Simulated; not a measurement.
Entries from a set of simulations; values are calculated unless marked as measured.

A ladder of settings on generalised stacking fault on (112) of a Nb-Li solid solution (54 atoms). The cell holds 54 atoms: 30 Nb and 24 Li. Its edges and angles: a = 8.820 Å, b = 4.801 Å, c = 25.152 Å, α = 90.0°, β = 88.9°, γ = 90.0°. It derives from Nb and Li. bcc Nb (a = 3.3949 A), cell with z along [112], 3 x 1 x 3 periods; the third cell vector is tilted by 0.167 of 1/2<111> (its sense, twinning or antitwinning, isn't checked) and lengthened by 0.2 A, so the cell holds one fault; displaced by a Gaussian of 0.01 A; 24 of 54 Nb sites given to Li at random (lattice constant by Vegard's rule between Nb and Li). The structure's axis is c. The calculation used Kohn-Sham DFT, PBE, PAW (set soft_2), plane waves (and 3 further levels or steps), with cutoff 420 eV, 2×4×1 k-mesh, Methfessel-Paxton occupations, smearing width 0.15 eV, threads 8, repeats 1×1×1 in one of its runs. The free energy per atom is -2619.4988 eV/atom. The density is 4.606 g/cm³, the pressure is -10.53 GPa and the r.m.s. force component is 0.5259 eV/Å. The wall time of the 7 DFT runs is 7.3 min. It took 8 runs, 7.3 min in all on 8 threads of Intel Xeon Platinum 8175M at 2.50GHz (Skylake/Cascade Lake), shared host (the runs of this entry). Tightening the reference moves its forces by 0.0092 % with a cutoff of 600 eV and 0.0017 % with the preset high at the same cutoff, within the tolerance. No finished run tests a denser k-mesh on its own, so convergence there is open, and in a cell without a clear gap sampling can be the largest error. Of the other numerical variants, support functions high (0.021 %) stays within 1 % of the reference; cutoff 200 eV (19 %) lies over 1 %. Among the changes of functional, dispersion, potentials or spin set against this reference, functional PBEsol moves the forces most, by 66 meV/Å r.m.s. (13 %). At 54 atoms the run with support functions high takes roughly 5.5 times the time of plane waves (whose run also made extra analyses, so the like-for-like ratio is larger), in 22 SCF cycles against 9. 46 levels are partly filled, by over 2 % (on the run's k-points), as in a metal. The geometry was built by rule, was displaced at random and isn't relaxed at this level: its force components are 0.53 eV/Å r.m.s. The host structure and its lattice constant were typed by rule, without a check against the phase diagram.

[Hosts, paths, dates, database ids (printed as entryN), source tags and the programs' standing remarks are cut or masked in the printed files.]
